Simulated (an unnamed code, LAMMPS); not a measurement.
# K+ triflate in vinylene carbonate and dimethyl carbonate and a fluorinated ether (TTE) at 260 K (149 atoms): a short ab initio trajectory, part 2 of 3

How do the atoms of K+ triflate in vinylene carbonate and dimethyl carbonate and a fluorinated ether (TTE) at 260 K (149 atoms) move, and what local order do they keep?

unnamed code; Kohn-Sham DFT, PBE+D3(BJ), PAW (set soft_2), plane waves.

The cell: 35 F, 42 C, 28 O, 42 H, 1 S and 1 K. The network of contacts between molecules at the start is that of the classical potential that made the cell. The density was typed from a rule of thumb and may lie off the real one at this temperature. Sampling is at Γ alone, for a cell whose shortest periodic width is 12 Å.

So far. Step 3 (Single point at the start): Neighbours are counted within 1.82 Å (C-C), 1.34 Å (C-H), 1.62 Å (C-F), 1.73 Å (C-O), 2.17 Å (C-S), 3.38 Å (O-K), 1.88 Å (O-S).

## 4. Dynamics started at 260 K

A Nosé–Hoover thermostat steers the temperature while disturbing the dynamics little. The time step is 0.5 fs, short enough for the stretching of bonds to hydrogen.

The input, input.yaml:

```yaml
crystal:
  lattice:
    - [12.47344, 0.0, 0.0]
    - [0.0, 12.47344, 0.0]
    - [0.0, 0.0, 12.47344]
  atoms:
    [... the 149 atom lines of step 3 ...]
kpoints:
  mp_grid: { grid: [1, 1, 1] }
hamiltonian:
  xc: pbe
  dispersion: d3bj
scf:
  occupations: { method: gaussian, width: 0.05 }
output:
  forces: true
  stress: true
md:
  timestep: 0.5
  n_steps: 150
  ensemble: nvt_nose_hoover
  temperature: 260
  initial_velocities: maxwell_boltzmann
  seed: 6905
```

Run with:

```
$ dft run input.yaml --threads 4 --pin off --max-ram 8192MiB --backend cpu --events-out ev --progress --plain --runs-dir out
```

Numbers of over 12 decimals in the logs are rounded to 6 here.

Output:

```text
Warning: md: disabling space-group detection — thermal motion breaks the input geometry's symmetry, so no spatial operation reduces the k-mesh or symmetrises the density; time reversal is kept, so that k and −k are solved as one point where they differ and the mesh holds both, and exact exchange and, on two spinor components, a DFT+U term hold to it where the run has them: [...]
Warning: output.stress: scf.convergence.dr2_threshold = 1e-7 eV (the SCF's general default) is looser than the 1.08e-8 eV advised for a printed stress (1e-10 eV for each atom of the cell: 149, of which 108 are counted). What an SCF threshold leaves in a stress goes as its square root, and in the free energy as the threshold itself, and one threshold admits the most on a small cell: [...]
[...]
Crystal: 149 atoms, lattice volume = 1940.701 Å³
Basis set: ecut = 420 eV, 37993 PW (Γ), exchange–correlation on 180×180×180 points (8 copies of the dense FFT grid, shifted against one another)
Bands: 468, of which v1, the nominal top of the filled ones, is band 319 counted from 1 (318 counted from 0)
Symmetry: 1 space group operations
k-points: 1
[...]
SCF iter   1: F=—  HF=-57792.353418 eV  |F-HF|=—  |Δ(HF+E_count)|=         —  Δρ=6.18e-3  dr2=7.71e-1  ethr=1.77e-3  ⟨swp⟩=5.0  Hψ=1975  notcnv=0  defer=115
[...]
SCF iter  11: F=-57792.162634 eV  HF=-57792.162634 eV  |F-HF|=1.07e-8  |Δ(HF+E_count)|=   3.79e-8  Δρ=1.13e-6  dr2=2.91e-8  ethr=1.57e-11  ⟨swp⟩=4.0  Hψ=1331  notcnv=0
SCF 1 converged in 11 iterations: F = -57792.162634 eV  dr2 = 2.91e-8
[...]
md step     0: t =     0.00 fs  T =   260.0 K  F+E_penalty+E_count = -57792.16263399 eV  E_kin = 4.973925 eV  conserved = -57787.18870923 eV  P_inst = 1.9569 GPa  (11 SCF iters)
[... from here on, the SCF cycles and remarks between the steps are left out ...]
md step     1: t =     0.50 fs  T =   262.3 K  F+E_penalty+E_count = -57792.20650885 eV  E_kin = 5.017431 eV  conserved = -57787.18907758 eV  P_inst = 1.9025 GPa  (8 SCF iters)
md step     2: t =     1.00 fs  T =   263.8 K  F+E_penalty+E_count = -57792.23430147 eV  E_kin = 5.045787 eV  conserved = -57787.18851155 eV  P_inst = 1.8590 GPa  (8 SCF iters)
md step     3: t =     1.50 fs  T =   264.8 K  F+E_penalty+E_count = -57792.25332683 eV  E_kin = 5.065710 eV  conserved = -57787.18760770 eV  P_inst = 1.8311 GPa  (8 SCF iters)
md step     4: t =     2.00 fs  T =   266.1 K  F+E_penalty+E_count = -57792.27715401 eV  E_kin = 5.090233 eV  conserved = -57787.18690121 eV  P_inst = 1.8210 GPa  (8 SCF iters)
md step     5: t =     2.50 fs  T =   268.2 K  F+E_penalty+E_count = -57792.31748692 eV  E_kin = 5.130861 eV  conserved = -57787.18658968 eV  P_inst = 1.8290 GPa  (5 SCF iters)
md step     6: t =     3.00 fs  T =   271.5 K  F+E_penalty+E_count = -57792.38086900 eV  E_kin = 5.194319 eV  conserved = -57787.18648837 eV  P_inst = 1.8535 GPa  (4 SCF iters)
md step     7: t =     3.50 fs  T =   276.2 K  F+E_penalty+E_count = -57792.47085760 eV  E_kin = 5.284459 eV  conserved = -57787.18629917 eV  P_inst = 1.8917 GPa  (4 SCF iters)
md step     8: t =     4.00 fs  T =   282.6 K  F+E_penalty+E_count = -57792.59169250 eV  E_kin = 5.405485 eV  conserved = -57787.18605358 eV  P_inst = 1.9398 GPa  (4 SCF iters)
md step     9: t =     4.50 fs  T =   290.7 K  F+E_penalty+E_count = -57792.74715553 eV  E_kin = 5.560590 eV  conserved = -57787.18632994 eV  P_inst = 1.9938 GPa  (4 SCF iters)
md step    10: t =     5.00 fs  T =   300.2 K  F+E_penalty+E_count = -57792.93198140 eV  E_kin = 5.743784 eV  conserved = -57787.18784546 eV  P_inst = 2.0498 GPa  (8 SCF iters)
md step    11: t =     5.50 fs  T =   310.0 K  F+E_penalty+E_count = -57793.12199937 eV  E_kin = 5.930853 eV  conserved = -57787.19062843 eV  P_inst = 2.1054 GPa  (4 SCF iters)
md step    12: t =     6.00 fs  T =   317.8 K  F+E_penalty+E_count = -57793.27463674 eV  E_kin = 6.080273 eV  conserved = -57787.19361803 eV  P_inst = 2.1585 GPa  (4 SCF iters)
md step    13: t =     6.50 fs  T =   321.4 K  F+E_penalty+E_count = -57793.34521891 eV  E_kin = 6.148995 eV  conserved = -57787.19517769 eV  P_inst = 2.2068 GPa  (4 SCF iters)
md step    14: t =     7.00 fs  T =   319.7 K  F+E_penalty+E_count = -57793.31139786 eV  E_kin = 6.115852 eV  conserved = -57787.19412793 eV  P_inst = 2.2466 GPa  (4 SCF iters)
md step    15: t =     7.50 fs  T =   313.5 K  F+E_penalty+E_count = -57793.19047260 eV  E_kin = 5.998030 eV  conserved = -57787.19058781 eV  P_inst = 2.2716 GPa  (4 SCF iters)
md step    16: t =     8.00 fs  T =   305.7 K  F+E_penalty+E_count = -57793.03700347 eV  E_kin = 5.848510 eV  conserved = -57787.18615118 eV  P_inst = 2.2738 GPa  (4 SCF iters)
md step    17: t =     8.50 fs  T =   299.7 K  F+E_penalty+E_count = -57792.91841754 eV  E_kin = 5.732461 eV  conserved = -57787.18308549 eV  P_inst = 2.2464 GPa  (4 SCF iters)
md step    18: t =     9.00 fs  T =   297.7 K  F+E_penalty+E_count = -57792.88119177 eV  E_kin = 5.694969 eV  conserved = -57787.18278664 eV  P_inst = 2.1858 GPa  (4 SCF iters)
md step    19: t =     9.50 fs  T =   300.1 K  F+E_penalty+E_count = -57792.92999552 eV  E_kin = 5.741107 eV  conserved = -57787.18484360 eV  P_inst = 2.0935 GPa  (4 SCF iters)
md step    20: t =    10.00 fs  T =   305.3 K  F+E_penalty+E_count = -57793.03310736 eV  E_kin = 5.840710 eV  conserved = -57787.18769047 eV  P_inst = 1.9758 GPa  (8 SCF iters)
md step    21: t =    10.50 fs  T =   311.0 K  F+E_penalty+E_count = -57793.14534421 eV  E_kin = 5.949976 eV  conserved = -57787.18993604 eV  P_inst = 1.8420 GPa  (4 SCF iters)
md step    22: t =    11.00 fs  T =   315.3 K  F+E_penalty+E_count = -57793.22958027 eV  E_kin = 6.032356 eV  conserved = -57787.19099561 eV  P_inst = 1.7022 GPa  (4 SCF iters)
md step    23: t =    11.50 fs  T =   317.2 K  F+E_penalty+E_count = -57793.26682301 eV  E_kin = 6.068790 eV  conserved = -57787.19093548 eV  P_inst = 1.5650 GPa  (4 SCF iters)
[...]
md step   143: t =    71.50 fs  T =   320.6 K  F+E_penalty+E_count = -57793.86294482 eV  E_kin = 6.133907 eV  conserved = -57787.18698348 eV  P_inst = -0.3764 GPa  (4 SCF iters)
md step   144: t =    72.00 fs  T =   320.7 K  F+E_penalty+E_count = -57793.87391246 eV  E_kin = 6.135731 eV  conserved = -57787.18767399 eV  P_inst = -0.3734 GPa  (4 SCF iters)
md step   145: t =    72.50 fs  T =   322.0 K  F+E_penalty+E_count = -57793.90810094 eV  E_kin = 6.160550 eV  conserved = -57787.18854844 eV  P_inst = -0.3690 GPa  (4 SCF iters)
md step   146: t =    73.00 fs  T =   323.9 K  F+E_penalty+E_count = -57793.95248436 eV  E_kin = 6.196171 eV  conserved = -57787.18874898 eV  P_inst = -0.3633 GPa  (4 SCF iters)
md step   147: t =    73.50 fs  T =   326.1 K  F+E_penalty+E_count = -57794.00297398 eV  E_kin = 6.238514 eV  conserved = -57787.18825477 eV  P_inst = -0.3565 GPa  (4 SCF iters)
md step   148: t =    74.00 fs  T =   328.9 K  F+E_penalty+E_count = -57794.06530421 eV  E_kin = 6.292672 eV  conserved = -57787.18769288 eV  P_inst = -0.3484 GPa  (4 SCF iters)
md step   149: t =    74.50 fs  T =   332.7 K  F+E_penalty+E_count = -57794.14640632 eV  E_kin = 6.364947 eV  conserved = -57787.18767160 eV  P_inst = -0.3386 GPa  (4 SCF iters)
md step   150: t =    75.00 fs  T =   337.4 K  F+E_penalty+E_count = -57794.24565411 eV  E_kin = 6.454547 eV  conserved = -57787.18832650 eV  P_inst = -0.3255 GPa  (8 SCF iters)
SCF converged after 8 iterations
Free energy (F): -57794.245654 eV
[...]
Internal energy: -57794.245654 eV  (E = F + TS)
E sigma→0 (E₀):  -57794.245654 eV
Fermi energy:    1.890030 eV
[...]
--- Forces (eV/Å), atoms counted from 1 ---
  atom   1  F     -0.18042240     0.03819366    -0.28158414
  atom   2  C     -0.03548597    -0.11825898     1.63012794
  atom   3  F     -0.04620156    -0.66331100    -1.26394984
  atom   4  C     -1.48742202    -1.45255281    -0.76827137
  atom   5  F      0.98147323     1.20011566    -1.05374240
  atom   6  F     -0.15384085     0.61395085     1.36915530
  atom   7  O      1.15249076     0.42216373     0.95492458
  atom   8  C      0.55188210    -0.29031308    -0.01317898
  atom   9  C     -0.00175010    -1.28099519    -1.74824199
  atom  10  F     -0.28646130    -0.57461386     0.15332328
  atom  11  F     -0.70998273     0.18242171     1.13344685
  atom  12  C     -1.20517853     1.89515398     0.85845727
  atom  13  F      0.37661026    -0.63692238     0.21797067
  atom  14  F      0.41854736    -0.01939505    -0.57093308
[...]
atom 148  F     -0.43288772    -0.21436125    -1.06758747
  atom 149  K     -0.09695312     0.26397784     0.11570877
  max |Σ_I F_I| component: 1.55e-4 eV/Å
--- Stress (GPa, compression-positive) ---
        0.042173       0.548324      -0.193939
        0.548324      -0.360607       1.097840
       -0.193939       1.097840      -1.731129
  P = ⅓ Tr σ = -0.6832 GPa (-6.832 kbar)
--- MD trajectory: 150 steps, t = 0.0 → 75.0 fs ---
  final state: T = 337.4 K   F+E_penalty+E_count = -57794.24565411 eV   E_kin = 6.454547 eV
  conserved energy: peak-to-peak 1.277e-2 eV (8.568e-5 eV/atom) over 75.0 fs
```

Wall time 30 min (4 threads of Arm Neoverse V2, shared host); peak memory 3 GiB.

The program notes that the SCF threshold is loose for the stress and it switched symmetry off.

Rows from the run:

| time (fs) | T (K) | potential (meV/atom) | conserved (meV/atom) |
| --- | --- | --- | --- |
| 0.0 | 260 | 0.0 | 0.00 |
| 5.0 | 300 | -5.2 | 0.01 |
| 10.0 | 305 | -5.8 | 0.01 |
| 15.0 | 301 | -5.4 | 0.02 |
| 20.0 | 271 | -1.6 | 0.03 |
| 25.0 | 282 | -3.1 | 0.02 |
| 30.0 | 312 | -7.1 | 0.03 |
| 35.0 | 316 | -7.9 | 0.02 |
| 40.0 | 315 | -7.9 | 0.02 |
| 45.0 | 294 | -5.6 | 0.01 |
| 50.0 | 330 | -10.5 | -0.01 |
| 55.0 | 343 | -12.6 | -0.01 |
| 60.0 | 330 | -11.3 | -0.01 |
| 65.0 | 351 | -14.6 | -0.02 |
| 70.0 | 328 | -12.2 | -0.01 |
| 75.0 | 337 | -14.0 | 0.00 |

Mean square displacement from the first frame to the last: F 0.12 Å², C 0.060 Å², O 0.063 Å², H 0.26 Å², S 0.030 Å², K 0.12 Å².

Mean square displacement against time lag:

| time lag (fs) | C (Å²) | F (Å²) | H (Å²) | K (Å²) | O (Å²) | S (Å²) |
| --- | --- | --- | --- | --- | --- | --- |
| 0.5 | 1.6e-5 | 1.2e-5 | 1.8e-4 | 8.3e-6 | 1.2e-5 | 1.0e-5 |
| 3.5 | 7.7e-4 | 5.7e-4 | 0.00742 | 4.0e-4 | 5.6e-4 | 4.8e-4 |
| 5.0 | 0.00149 | 0.00116 | 0.0132 | 8.1e-4 | 0.00112 | 9.3e-4 |
| 8.0 | 0.00336 | 0.00292 | 0.0244 | 0.00203 | 0.00268 | 0.00213 |
| 11.0 | 0.00540 | 0.00538 | 0.0350 | 0.00378 | 0.00462 | 0.00346 |
| 14.0 | 0.00727 | 0.00845 | 0.0453 | 0.00602 | 0.00668 | 0.00465 |
| 15.5 | 0.00809 | 0.0102 | 0.0486 | 0.00731 | 0.00770 | 0.00513 |
| 19.0 | 0.00970 | 0.0146 | 0.0497 | 0.0107 | 0.00999 | 0.00580 |
| 22.0 | 0.0110 | 0.0188 | 0.0505 | 0.0141 | 0.0118 | 0.00588 |
| 23.5 | 0.0116 | 0.0211 | 0.0532 | 0.0160 | 0.0127 | 0.00580 |
| 26.5 | 0.0130 | 0.0257 | 0.0622 | 0.0199 | 0.0145 | 0.00552 |
| 29.5 | 0.0146 | 0.0306 | 0.0726 | 0.0242 | 0.0164 | 0.00520 |
| 32.5 | 0.0165 | 0.0358 | 0.0855 | 0.0290 | 0.0184 | 0.00487 |
| 34.0 | 0.0175 | 0.0385 | 0.0933 | 0.0315 | 0.0195 | 0.00466 |
| 37.5 | 0.0201 | 0.0449 | 0.110 | 0.0377 | 0.0224 | 0.00394 |

The drift taken off is the plain mean over atoms, not the centre of mass, so with hydrogen in the cell the heavy atoms' values at short lags are too large.

Over the second half of 75 fs the temperature averages 326 K with swings of 17 K r.m.s. The conserved energy stays within 0.086 meV/atom, peak to peak. From first frame to last H has the largest mean square displacement, 0.26 Å² at the end; the farthest move is 1.03 Å. The mean temperature of 326 K lies well off the 260 K of the input, so the thermostat hasn't yet brought the run to equilibrium. The run spans 0.07 ps, too short for its means to be equilibrium values.

## 5. Structure statistics late in the run

The g(r) is a mean over the second half; what follows it is taken at the last frame.

Bonds before and after, by the cutoffs listed below:

| pair | bonds before | bonds after | mean before (Å) | mean after (Å) | spread before (Å) | spread after (Å) |
| --- | --- | --- | --- | --- | --- | --- |
| C-C | 16 | 16 | 1.468 | 1.487 | 0.095 | 0.084 |
| C-H | 42 | 42 | 1.096 | 1.095 | 0.028 | 0.028 |
| C-F | 35 | 35 | 1.363 | 1.382 | 0.025 | 0.030 |
| C-O | 43 | 43 | 1.364 | 1.370 | 0.068 | 0.078 |
| C-S | 1 | 1 | 1.797 | 1.919 | 0.000 | 0.000 |
| O-K | 6 | 6 | 2.783 | 2.827 | 0.121 | 0.118 |
| O-S | 3 | 3 | 1.455 | 1.450 | 0.008 | 0.016 |

Density 1.48 g/cm³, 13.02 Å³ an atom.

Mean of 14 frames. g(r), total and by pair (bins of 0.2 Å):

| r (Å) | total | C-C | C-H | C-F | C-O | C-K | C-S |
| --- | --- | --- | --- | --- | --- | --- | --- |
| 1.00 | 1.39 | 0.00 | 8.78 | 0.00 | 0.00 | 0.00 | 0.00 |
| 1.20 | 1.41 | 0.04 | 6.60 | 0.21 | 3.17 | 0.00 | 0.00 |
| 1.40 | 2.85 | 2.79 | 0.00 | 9.62 | 12.03 | 0.00 | 0.00 |
| 1.60 | 0.34 | 3.59 | 0.00 | 0.00 | 0.16 | 0.00 | 0.00 |
| 1.80 | 0.47 | 0.00 | 0.00 | 0.00 | 0.00 | 0.00 | 3.46 |
| 2.00 | 0.64 | 0.00 | 0.16 | 0.00 | 0.00 | 0.00 | 1.77 |
| 2.20 | 1.52 | 1.31 | 1.92 | 0.69 | 1.07 | 0.00 | 0.00 |
| 2.40 | 1.15 | 1.68 | 0.23 | 3.06 | 0.85 | 0.00 | 0.00 |
| 2.60 | 0.91 | 0.52 | 0.82 | 0.11 | 0.54 | 0.00 | 0.00 |
| 2.80 | 0.97 | 0.00 | 0.78 | 0.71 | 0.59 | 0.00 | 0.00 |
| 3.00 | 0.71 | 0.00 | 0.73 | 0.83 | 0.28 | 0.00 | 0.00 |
| 3.20 | 0.85 | 0.13 | 1.14 | 0.93 | 0.58 | 0.00 | 0.00 |
| 3.40 | 0.86 | 0.20 | 0.84 | 1.25 | 0.91 | 0.00 | 0.00 |
| 3.60 | 0.82 | 0.35 | 0.64 | 1.27 | 0.79 | 0.00 | 0.00 |
| 3.80 | 0.97 | 0.97 | 0.77 | 1.22 | 0.87 | 1.75 | 0.62 |
| 4.00 | 1.02 | 0.92 | 1.01 | 1.08 | 1.03 | 2.09 | 0.96 |
| 4.20 | 1.04 | 1.37 | 1.10 | 1.27 | 0.72 | 1.87 | 2.99 |
| 4.40 | 1.10 | 1.24 | 1.24 | 1.09 | 0.97 | 1.55 | 4.42 |
| 4.60 | 1.06 | 1.31 | 0.94 | 1.12 | 0.93 | 2.60 | 2.75 |
| 4.80 | 1.08 | 1.39 | 1.00 | 1.13 | 0.83 | 1.79 | 0.57 |
| 5.00 | 1.07 | 1.25 | 1.25 | 1.08 | 0.82 | 1.56 | 0.22 |
| 5.20 | 1.19 | 1.62 | 1.10 | 1.12 | 1.25 | 1.12 | 0.00 |
| 5.40 | 1.08 | 1.20 | 1.08 | 1.14 | 0.99 | 1.14 | 1.39 |
| 5.60 | 1.02 | 0.98 | 0.96 | 1.02 | 1.35 | 0.88 | 1.04 |
| 5.80 | 1.01 | 1.01 | 0.95 | 0.95 | 1.17 | 0.08 | 1.20 |
| 6.00 | 0.99 | 0.96 | 1.08 | 1.13 | 1.02 | 1.68 | 0.66 |

Bonds by pair of elements; cutoffs follow the first minimum of g(r), held within bounds set by covalent radii, and pairs that aren't listed don't count as bonded:

| pair A-B | cutoff (Å) | bonds | mean length (Å) | spread (Å) | shortest (Å) | B about A | A about B |
| --- | --- | --- | --- | --- | --- | --- | --- |
| C-C | 1.85 | 16 | 1.49 | 0.084 | 1.34 | 0.762 | 0.762 |
| C-H | 1.34 | 42 | 1.09 | 0.028 | 1.05 | 1 | 1 |
| C-F | 1.62 | 35 | 1.38 | 0.03 | 1.33 | 0.833 | 1 |
| C-O | 1.73 | 43 | 1.37 | 0.078 | 1.19 | 1.02 | 1.54 |
| C-S | 2.21 | 1 | 1.92 | 0 | 1.92 | 0.024 | 1 |
| O-K | 3.48 | 6 | 2.83 | 0.118 | 2.61 | 0.214 | 6 |
| O-S | 1.93 | 3 | 1.45 | 0.016 | 1.43 | 0.107 | 3 |

How many atoms have how many bonded neighbours:

| element | mean | 1 | 2 | 3 | 4 | 6 |
| --- | --- | --- | --- | --- | --- | --- |
| C | 3.64 | 0 | 0 | 15 | 27 | 0 |
| F | 1 | 35 | 0 | 0 | 0 | 0 |
| H | 1 | 42 | 0 | 0 | 0 | 0 |
| K | 6 | 0 | 0 | 0 | 0 | 1 |
| O | 1.86 | 4 | 24 | 0 | 0 | 0 |
| S | 4 | 0 | 0 | 0 | 1 | 0 |

Bond angles (no mean is given where the spread exceeds 20°):

| angle | count | mean (°) | spread (°) |
| --- | --- | --- | --- |
| C-C-F | 40 | 109 | 3.1 |
| H-C-O | 34 | 111 | 5.2 |
| C-C-H | 24 | 119 | 11.3 |
| H-C-H | 22 | 111 | 3.7 |
| O-C-O | 21 | 120 | 9.4 |

Bond length by coordination (bonds to H left out):

| element | coordination | atoms | mean bond length (Å) |
| --- | --- | --- | --- |
| C | 3 | 15 | 1.34 |
| C | 4 | 27 | 1.45 |
| O | 1 | 4 | 1.30 |
| O | 2 | 24 | 1.56 |

Rings of the network by King's shortest-path rule, up to 12 atoms, one path for each pair of neighbours; H, halogens, alkali and alkaline-earth atoms are left out, and the last column divides by all other atoms, bonded or not:

| ring size (atoms) | rings | per network atom |
| --- | --- | --- |
| 5 | 4 | 0.056 |

With the cutoffs above, 64 % of C atoms have 4, all F atoms have 1, all H atoms have 1 and all K atoms have 6 bonded neighbours. The C-C-F angle averages 109° with a spread of 3°. All rings counted have 5 atoms.

(Part 2 of 3 ends here.)

[Logs are printed without paths, hosts, clocks, repeated set-up lines and the standing remarks that a program may print on its own settings, such as how far it seeks lower states.]

[Hosts, paths, dates, database ids (printed as entryN), source tags and the programs' standing remarks are cut or masked in the printed files.]
